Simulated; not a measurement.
# linear Pt chain, moments started antiparallel: one chain at several levels of theory

How many channels does the linear Pt chain, moments started antiparallel carry, and how sure is the answer?

Method: DFT PBE, plane waves, PAW; relaxation of a chain's period, in the first sound run; inputs show where later runs differ.

## (1) The structure

The cell holds 2 atoms: 2 Pt. Cell: a = 7.500 Å, b = 7.500 Å, c = 5.168 Å, α = 90.0°, β = 90.0°, γ = 90.0°. Vacuum lies along a and b. The structure's axis is c.

## (2) Relaxation of atoms and period, level PBE, cutoff 420 eV

Band widths follow the bond lengths, so the chain is relaxed first. The atoms and the third cell vector are free; the box across stays fixed as vacuum. Moments are seeded so that a magnetic state can form if it lies lower. A Fermi-Dirac smearing is set since the result may be a metal. The pressure printed is a third of the stress's trace over the whole box, vacuum included; only the stress along the axis is relaxed.

Contents of input.yaml:

```yaml
crystal:
  lattice:
    - [7.5, 0.0, 0.0]
    - [0.0, 7.5, 0.0]
    - [0.0, 0.0, 5.168]
  atoms:
    - { symbol: Pt, position: [0.5, 0.5, 0.0], spin: 0.6 }
    - { symbol: Pt, position: [0.5, 0.5, 0.5], spin: -0.6 }
magnetization:
  spin_polarized: true
kpoints:
  mp_grid: { grid: [1, 1, 16] }
scf:
  occupations: { method: fermi_dirac, width: 0.05 }
hamiltonian:
  xc: pbe
relax:
  cell: { fix: [a, b, alpha, beta, gamma] }
  max_steps: 60
```

On the command line:

```sh
$ dft run input.yaml --threads 4 --pin off --max-ram 8192MiB --backend cpu --events-out ev --progress --plain --runs-dir out
```

Numbers of over 12 decimals in the logs are rounded to 6 here.

Output:

```text
Engine: dft, aarch64-unknown-linux-gnu
Pseudopotentials: kind: paw
Pseudopotential: Pt, paw, valence charge 18, recommended cutoff 420 eV (normal), Pt.paw
Functional definition: PBE
  parameter kappa = 0.804
  parameter beta = 0.066725
  exchange = pbe_x(kappa = kappa, mu = beta*pi^2/3)
  correlation = pbe_c(beta = beta)
Crystal: 2 atoms, lattice volume = 290.700 Å³
Basis set: ecut = 420 eV, 5729 PW (Γ), exchange–correlation on 108×108×72 points (8 copies of the dense FFT grid, shifted against one another)
Bands: 23, of which v1, the nominal top of the filled ones, is band 18 counted from 1 (17 counted from 0)
Symmetry: 16 space group operations
Space group: P4/mmm (ITA 123), of the structure as read, at distance tolerance 6.6e-5 Å
Magnetic group: BNS 123.348 (UNI 1008), of the structure as read, at distance tolerance 6.6e-5 Å
k-points: 9 of 16
Non-local potential: Pt, projectors of the file, l = 0: 3, l = 1: 2, l = 2: 2, l = 3: 1
PAW form: soft (Blöchl's): semilocal exchange-correlation on the pseudo side does not see the compensation charge
PAW one-centre angular grid: Pt, 590 points (default); XC on 64 Gauss nodes
Initial density: superposition of atomic densities (neutral atoms: chi_scale 0, normalization atom)
Starting moments: Σ|m| = 1.2 μB on 2 of 2 sites
Starting magnetic order: antiferromagnet; a translation exchanges its spin sublattices: spin-degenerate at every k-point
Initial wavefunctions: pseudopotential atomic-orbital guess
Functional: x = pbe(κ = 0.804, μ = 0.219515), c = pbe(β = 0.066725)
iter 1 solved again at ethr=2.91e-3 eV; its pass at ethr=3.10e-3 eV (dr2=1.05e0 eV) is discarded
SCF iter   1: F=—  HF=-25039.587309 eV  |F-HF|=—  |Δ(HF+E_count)|=         —  Δρ=1.21e-2 (↑1.21e-2 ↓1.21e-2)  dr2=1.05e0  dr2_m=4.20e-2  M=0.000 μB ∫|m|=0.744 μB  β_m=0.30  ethr=2.91e-3  ⟨swp⟩=1.0  Hψ=1165  notcnv=0
Mixer restart at iter 1: flushing history
preconditioner: auto → LDOS  [metal: Δε(μ)=0.112 eV  Ē_g=4.787 eV  σ=0.050 eV  W_gap=0.45  n_scr=38 (ndim 8)  ℏωp=9.7 eV  f_vac=0.709  D(μ)=9.71/eV (n_scr^D=68)]
spin=Collinear: LDOS preconditioning applied to the charge; magnetization (m = ρ↑ − ρ↓) channel mixes plain (no charge-response kernel on spin).
SCF iter   2: F=—  HF=-25039.756335 eV  |F-HF|=—  |Δ(HF+E_count)|=   1.69e-1  Δρ=7.88e-3 (↑7.88e-3 ↓7.88e-3)  dr2=3.43e-1  dr2_m=3.13e-2  M=0.000 μB ∫|m|=0.675 μB  β_m=0.52  ethr=2.91e-3  ⟨swp⟩=2.0  Hψ=235  notcnv=0
SCF iter   3: F=—  HF=-25040.115552 eV  |F-HF|=—  |Δ(HF+E_count)|=   3.59e-1  Δρ=2.62e-3 (↑2.62e-3 ↓2.62e-3)  dr2=8.15e-3  dr2_m=1.24e-2  M=0.000 μB ∫|m|=0.461 μB  β_m=0.76  ethr=9.54e-4  ⟨swp⟩=2.3  Hψ=365  notcnv=0
SCF iter   4: F=—  HF=-25040.197014 eV  |F-HF|=—  |Δ(HF+E_count)|=         —  Δρ=1.79e-3 (↑1.79e-3 ↓1.79e-3)  dr2=1.13e-3  dr2_m=8.12e-3  M=0.000 μB ∫|m|=0.118 μB  β_m=0.76  ethr=2.26e-5  ⟨swp⟩=2.0  Hψ=456  notcnv=0
Mixer restart at iter 4: flushing history
SCF iter   5: F=—  HF=-25040.197211 eV  |F-HF|=—  |Δ(HF+E_count)|=   1.97e-4  Δρ=7.52e-4 (↑7.52e-4 ↓7.52e-4)  dr2=2.31e-4  dr2_m=1.45e-3  M=0.000 μB ∫|m|=0.066 μB  β_m=0.88  ethr=3.14e-6  ⟨swp⟩=2.0  Hψ=408  notcnv=0
SCF iter   6: F=—  HF=-25040.197829 eV  |F-HF|=—  |Δ(HF+E_count)|=   6.18e-4  Δρ=2.57e-4 (↑2.57e-4 ↓2.57e-4)  dr2=3.96e-4  dr2_m=7.02e-5  M=0.000 μB ∫|m|=0.022 μB  β_m=0.79  ethr=6.41e-7  ⟨swp⟩=2.0  Hψ=408  notcnv=0
SCF iter   7: F=—  HF=-25040.197742 eV  |F-HF|=—  |Δ(HF+E_count)|=   8.72e-5  Δρ=5.53e-5 (↑5.53e-5 ↓5.53e-5)  dr2=3.54e-7  dr2_m=7.89e-6  M=0.000 μB ∫|m|=0.010 μB  β_m=0.90  ethr=6.41e-7  ⟨swp⟩=2.1  Hψ=387  notcnv=0
SCF iter   8: F=—  HF=-25040.197668 eV  |F-HF|=—  |Δ(HF+E_count)|=   7.37e-5  Δρ=9.72e-6 (↑9.72e-6 ↓9.72e-6)  dr2=3.37e-7  dr2_m=7.97e-8  M=0.000 μB ∫|m|=0.000 μB  β_m=0.82  ethr=9.83e-10  ⟨swp⟩=3.0  Hψ=482  notcnv=0
SCF iter   9: F=—  HF=-25040.197668 eV  |F-HF|=—  |Δ(HF+E_count)|=   2.16e-8  Δρ=2.97e-6 (↑2.97e-6 ↓2.97e-6)  dr2=1.18e-8  dr2_m=1.30e-8  M=0.000 μB ∫|m|=0.000 μB  β_m=0.91  ethr=9.35e-10  ⟨swp⟩=2.3  Hψ=342  notcnv=0
SCF iter  10: F=—  HF=-25040.197668 eV  |F-HF|=—  |Δ(HF+E_count)|=   2.23e-8  Δρ=3.30e-7 (↑3.30e-7 ↓3.30e-7)  dr2=6.59e-10  dr2_m=7.64e-11  M=0.000 μB ∫|m|=0.000 μB  β_m=0.87  ethr=3.28e-11  ⟨swp⟩=2.0  Hψ=358  notcnv=0
SCF iter  11: F=-25040.197668 eV  HF=-25040.197668 eV  |F-HF|=1.82e-11  |Δ(HF+E_count)|=  4.37e-11  Δρ=7.18e-8 (↑7.18e-8 ↓7.18e-8)  dr2=5.08e-11  dr2_m=6.61e-12  M=0.000 μB ∫|m|=0.000 μB  ethr=1.83e-12  ⟨swp⟩=1.0  Hψ=536  notcnv=0
WARN: the starting moments were not kept: the SCF closed with an absolute magnetisation of 7.7e-6 μB, where they sum to 1.2 μB in size (2 sites). That is at most 0.1 of that sum. Measured as dr2_m measures the in/out step, that magnetisation stands 4.7e-12 eV from none, at or under the dr2_threshold of 1.0e-7 eV: it is no larger than a step whose dr2_m would equal this threshold. The system may hold no moment; this S [...]
SCF 1 converged in 11 iterations: F = -25040.197668 eV  dr2 = 5.08e-11
  greatest PAW one-centre occupation: 1.000 electrons in one spin orbital (limit 2), on the Pt atom at site 1 (counted from 0), in its partial waves of l = 0
relax step   1: F+E_penalty+E_count = -25040.19766806 eV  Δ(F+E_penalty+E_count) = +0.000e0 eV  max|allowed force component| = 0.000e0 eV/Å  Δτ_max = 0.0000 Å  P = -2.189 GPa  Ω = 290.700 Å³  fix = [a, b, alpha, beta, gamma]  reactions: a -0.102, b -0.102 GPa  (11 SCF iters, dr2 threshold 1.00e-7 eV, accepted)
Crystal: 2 atoms, lattice volume = 276.528 Å³
Basis set: ecut = 420 eV, 5409 PW (Γ), exchange–correlation on 108×108×72 points (8 copies of the dense FFT grid, shifted against one another)
Initial density: handed on by an earlier stage of this run
Starting moments: Σ|m| = 1.2 μB on 2 of 2 sites; this step starts from the density that it was given
Initial wavefunctions: those handed on with the density
iter 1 solved again at ethr=4.38e-5 eV; its pass at ethr=3.10e-3 eV (dr2=1.58e-2 eV) is discarded
SCF iter   1: F=—  HF=-25040.677008 eV  |F-HF|=—  |Δ(HF+E_count)|=         —  Δρ=1.38e-3 (↑1.38e-3 ↓1.38e-3)  dr2=1.05e-2  dr2_m=3.62e-4  M=0.000 μB ∫|m|=0.017 μB  β_m=0.30  ethr=4.38e-5  ⟨swp⟩=1.3  Hψ=1189  notcnv=0
preconditioner: auto → LDOS  [metal: Δε(μ)=0.069 eV  Ē_g=5.329 eV  σ=0.050 eV  W_gap=0.33  n_scr=38 (ndim 8)  ℏωp=10.0 eV  f_vac=0.710  D(μ)=4.33/eV (n_scr^D=22)]
spin=Collinear: LDOS preconditioning applied to the charge; magnetization (m = ρ↑ − ρ↓) channel mixes plain (no charge-response kernel on spin).
[...]
SCF iter   6: F=-25040.838371 eV  HF=-25040.838371 eV  |F-HF|=3.83e-9  |Δ(HF+E_count)|=   3.70e-8  Δρ=7.98e-7 (↑7.98e-7 ↓7.98e-7)  dr2=6.51e-9  dr2_m=1.88e-10  M=0.000 μB ∫|m|=0.000 μB  β_m=0.86  ethr=4.64e-11  ⟨swp⟩=2.0  Hψ=726  notcnv=0
SCF iter   7: F=-25040.838371 eV  HF=-25040.838371 eV  |F-HF|=9.93e-10  |Δ(HF+E_count)|=   7.60e-9  Δρ=3.19e-7 (↑3.19e-7 ↓3.19e-7)  dr2=1.12e-9  dr2_m=2.25e-11  M=0.000 μB ∫|m|=0.000 μB  ethr=1.81e-11  ⟨swp⟩=1.0  Hψ=637  notcnv=0
the starting moments were not kept: the SCF closed with an absolute magnetisation of 4.3e-6 μB, where they sum to 1.2 μB in size (2 sites). That is at most 0.1 of that sum. Measured as dr2_m measures the in/out step, that magnetisation stands 3.2e-12 eV from none, at or under the dr2_threshold of 2.0e-7 eV: it is no larger than a step whose dr2_m would equal this threshold.
SCF 3 converged in 7 iterations: F = -25040.838371 eV  dr2 = 1.12e-9
relax step   3: F+E_penalty+E_count = -25040.83837131 eV  Δ(F+E_penalty+E_count) = -1.634e-1 eV  max|allowed force component| = 0.000e0 eV/Å  Δτ_max = 0.0000 Å  P = +0.259 GPa  Ω = 262.357 Å³  energy of the carried Pulay correction = +3.050e-3 eV  fix = [a, b, alpha, beta, gamma]  reactions: a -0.103, b -0.103 GPa  (7 SCF iters, dr2 threshold 2.00e-7 eV, accepted)
[...]
relax step   4: F+E_penalty+E_count = -25040.84386190 eV  Δ(F+E_penalty+E_count) = -5.491e-3 eV  max|allowed force component| = 0.000e0 eV/Å  Δτ_max = 0.0000 Å  P = -0.165 GPa  Ω = 265.123 Å³  energy of the carried Pulay correction = +2.750e-3 eV  fix = [a, b, alpha, beta, gamma]  reactions: a -0.104, b -0.104 GPa  (6 SCF iters, dr2 threshold 2.00e-7 eV, accepted)
[...]
relax step   5: F+E_penalty+E_count = -25040.84452391 eV  Δ(F+E_penalty+E_count) = -6.620e-4 eV  max|allowed force component| = 0.000e0 eV/Å  Δτ_max = 0.0000 Å  P = -0.071 GPa  Ω = 264.479 Å³  energy of the carried Pulay correction = +2.820e-3 eV  fix = [a, b, alpha, beta, gamma]  reactions: a -0.104, b -0.104 GPa  (5 SCF iters, dr2 threshold 2.00e-7 eV, accepted)
Basis set: ecut = 420 eV, 5191 PW (Γ), exchange–correlation on 108×108×64 points (8 copies of the dense FFT grid, shifted against one another)
Initial wavefunctions: pseudopotential atomic-orbital guess (no wavefunctions were taken with the density)
iter 1 solved again at ethr=1.93e-7 eV; its pass at ethr=3.10e-3 eV (dr2=6.94e-5 eV) is discarded
SCF iter   1: F=—  HF=-25040.841535 eV  |F-HF|=—  |Δ(HF+E_count)|=         —  Δρ=9.84e-5 (↑9.84e-5 ↓9.84e-5)  dr2=1.78e-5  dr2_m=7.05e-11  M=0.000 μB ∫|m|=0.000 μB  β_m=0.65  ethr=1.93e-7  ⟨swp⟩=3.6  Hψ=1520  notcnv=0
preconditioner: auto → LDOS  [metal: Δε(μ)=0.084 eV  Ē_g=5.690 eV  σ=0.050 eV  W_gap=0.37  n_scr=10 (ndim 8)  ℏωp=10.2 eV  f_vac=0.711  D(μ)=3.10/eV (n_scr^D=10)]
spin=Collinear: LDOS preconditioning applied to the charge; magnetization (m = ρ↑ − ρ↓) channel mixes plain (no charge-response kernel on spin).
SCF iter   2: F=—  HF=-25040.841334 eV  |F-HF|=—  |Δ(HF+E_count)|=   2.01e-4  Δρ=3.22e-5 (↑3.22e-5 ↓3.22e-5)  dr2=1.77e-6  dr2_m=1.17e-11  M=0.000 μB ∫|m|=0.000 μB  β_m=0.58  ethr=4.94e-8  ⟨swp⟩=2.4  Hψ=372  notcnv=0
SCF iter   3: F=—  HF=-25040.841335 eV  |F-HF|=—  |Δ(HF+E_count)|=   1.33e-6  Δρ=7.20e-6 (↑7.20e-6 ↓7.20e-6)  dr2=1.10e-7  dr2_m=1.35e-12  M=0.000 μB ∫|m|=0.000 μB  β_m=0.77  ethr=4.92e-9  ⟨swp⟩=2.3  Hψ=321  notcnv=0
SCF iter   4: F=—  HF=-25040.841336 eV  |F-HF|=—  |Δ(HF+E_count)|=   3.83e-7  Δρ=5.37e-7 (↑5.37e-7 ↓5.37e-7)  dr2=1.45e-9  dr2_m=3.77e-14  M=0.000 μB ∫|m|=0.000 μB  β_m=0.86  ethr=3.06e-10  ⟨swp⟩=2.0  Hψ=298  notcnv=0
SCF iter   5: F=—  HF=-25040.841335 eV  |F-HF|=—  |Δ(HF+E_count)|=   1.54e-7  Δρ=1.26e-7 (↑1.26e-7 ↓1.26e-7)  dr2=5.92e-11  dr2_m=5.41e-15  M=0.000 μB ∫|m|=0.000 μB  β_m=0.80  ethr=4.03e-12  ⟨swp⟩=2.2  Hψ=340  notcnv=0
SCF iter   6: F=—  HF=-25040.841335 eV  |F-HF|=—  |Δ(HF+E_count)|=  7.64e-11  Δρ=1.98e-8 (↑1.98e-8 ↓1.98e-8)  dr2=1.94e-12  dr2_m=7.21e-16  M=0.000 μB ∫|m|=0.000 μB  β_m=0.86  ethr=1.00e-12  ⟨swp⟩=1.9  Hψ=215  notcnv=0
SCF iter   7: F=-25040.841335 eV  HF=-25040.841335 eV  |F-HF|=3.64e-12  |Δ(HF+E_count)|=  1.46e-11  Δρ=3.82e-9 (↑3.82e-9 ↓3.82e-9)  dr2=1.07e-13  dr2_m=1.58e-17  M=0.000 μB ∫|m|=0.000 μB  ethr=1.00e-12  ⟨swp⟩=4.0  Hψ=855  notcnv=0
the starting moments were not kept: the SCF closed with an absolute magnetisation of 2.9e-9 μB, where they sum to 1.2 μB in size (2 sites). That is at most 0.1 of that sum. Measured as dr2_m measures the in/out step, that magnetisation stands 1.5e-18 eV from none, at or under the dr2_threshold of 2.0e-11 eV: it is no larger than a step whose dr2_m would equal this threshold.
SCF 6 converged in 7 iterations: F = -25040.841335 eV  dr2 = 1.07e-13
relax step   6: F+E_penalty+E_count = -25040.84133544 eV  Δ(F+E_penalty+E_count) = +3.188e-3 eV  max|allowed force component| = 0.000e0 eV/Å  Δτ_max = 0.0000 Å  P = -0.071 GPa  Ω = 264.479 Å³  fix = [a, b, alpha, beta, gamma]  reactions: a -0.102, b -0.102 GPa  stress off target by 8.04e-3 GPa on what of the cell is left free  SCF on the basis re-selected at this cell (its energy is not comparable with the rows above)  (7 SCF iters)
basis re-selected at this cell: Δ(F+E_penalty+E_count) = +3.188e-3 eV, ΔP = +0.000 GPa vs the last step (what re-selecting the basis moved, of the pressure what is left beyond the Pulay correction that the steps carried, after the strain that the cell walked since its last selection, with what the two solves' SCF thresholds leave and, on support functions, any second-order correction that the steps lacked; it is no measure of the basis error at this ecutwfc). The dense FFT grid was sized anew with the basis: this SCF ran on 54×54×32 points, the steps before it on 54×54×36, so part of this shift can come from that change (see relax.cell in the input reference). [rest of the remark cut]
SCF converged after 7 iterations
Magnetization: 0.0000 μB (18.0000 up, 18.0000 down)
Absolute magnetization: 0.0000 μB (∫|ρ↑−ρ↓|, with the PAW one-centre terms)
Spin contamination: 0.0000 ħ² per cell (⟨S²⟩ above its minimum at these occupations)
Per-site moments (μB) at R_I (Å): [(9.240166974414812e-10, 0.969756), (-9.240166974414812e-10, 0.969756)]
Free energy (F): -25040.841335 eV
Harris-Foulkes:  -25040.841335 eV  (|F-HF|=3.64e-12)
Internal energy: -25040.816755 eV  (E = F + TS)
E sigma→0 (E₀):  -25040.829045 eV
Entropy (-TS):   -0.024580 eV (-12.290 meV/atom)
Fermi energy:    -2.797300 eV
--- Per-component energies (eV) ---
  E_band       = -1151.814627
  E_kinetic    = 1273.147133
  E_local      = -10815.049591  (includes V_loc(G=0)·N_el)
  E_nonlocal   = 403.683918
  E_hartree    = 4583.278657
  E_xc         = -518.021368
  E_vxc        = -597.545411  (∫ρ·V_xc dr)
  E_paw        = -18910.617608  (= ΣΔE_a)
  E_vpaw       = -582.608362  (= ΣTr[D̂ρ^β])
  E_aug_tail   = 0.000397  (compensation charges beyond the density's cutoff)
  E_ewald      = -1057.238294
  E_smearing   = -0.024580  (= −TS)
  E_closure    = 0.000000  (closes the sum)
  Σ components = -25040.841335   (vs F -25040.841335, Δ=0.00e0)
--- Forces (eV/Å), atoms counted from 1 ---
  atom   1  Pt     0.00000000    -0.00000000     0.00000000
  atom   2  Pt     0.00000000     0.00000000     0.00000000
  max |Σ_I F_I| component: 2.02e-28 eV/Å
--- Stress (GPa, compression-positive) ---
       -0.102380       0.000000       0.000000
        0.000000      -0.102380       0.000000
        0.000000       0.000000      -0.008036
  P = ⅓ Tr σ = -0.0709 GPa (-0.709 kbar)
--- Relaxed structure (5 steps of the walk, 5 accepted, 1 SCFs on fresh bases) ---
  F+E_penalty+E_count = -25040.84133544 eV   max|allowed force component| = 0.000e0 eV/Å   (the final SCF, on the basis selected at the relaxed cell)
  cell:  # Å, volume = 264.4789 Å³
    - [7.5, 0.0, 0.0]
    - [0.0, 7.5, 0.0]
    - [0.0, 0.0, 4.701846]
  atoms:
    - { symbol: Pt, position: [0.5, 0.5, 0.0] }
    - { symbol: Pt, position: [0.5, 0.5, 0.5] }
```

Elapsed: 9.3 s, on 4 threads of Arm Neoverse V1, shared host; peak memory 0.57 GiB; 32 s of CPU time.

The steps of the relaxation:

| step | energy less that of the first step (eV) | largest force component (eV/Å) | pressure (GPa) | volume (Å³) |
| --- | --- | --- | --- | --- |
| 1 | 0.0000 | 0.0000 | -2.19 | 290.70 |
| 2 | -0.4773 | 0.0000 | -1.42 | 276.53 |
| 3 | -0.6407 | 0.0000 | 0.26 | 262.36 |
| 4 | -0.6462 | 0.0000 | -0.17 | 265.12 |
| 5 | -0.6469 | 0.0000 | -0.07 | 264.48 |
| 6* | -0.6437 | 0.0000 | -0.07 | 264.48 |

Relaxation steps marked * repeat the geometry before them on a plane-wave basis chosen anew for their cell, so energy and pressure can jump there.

Forces are held to the 16 operations that the run works with; a distortion that breaks them can't arise in this run.

| cell as run | before | after | change |
| --- | --- | --- | --- |
| c (Å) | 5.168 | 4.702 | -9.0 % |

Final coordinates:

```xyz
2
Lattice="7.5000 0.0000 0.0000 0.0000 7.5000 0.0000 0.0000 0.0000 4.7018" Properties=species:S:1:pos:R:3
Pt    3.7500    3.7500    0.0000
Pt    3.7500    3.7500    2.3509
```

This step gave:

* energy at zero smearing: -25040.8290 eV
* cell length along the wire: 4.702 Å

The cell's length comes to 4.702 Å with no moment. The two atoms stand evenly on a line, so the true period is half of it.

(Part 1 of 4 ends here.)

[Logs are printed without paths, hosts, clocks, repeated set-up lines and the standing remarks that a program may print on its own settings, such as how far it seeks lower states.]

[Hosts, paths, dates, database ids (printed as entryN), source tags and the programs' standing remarks are cut or masked in the printed files.]
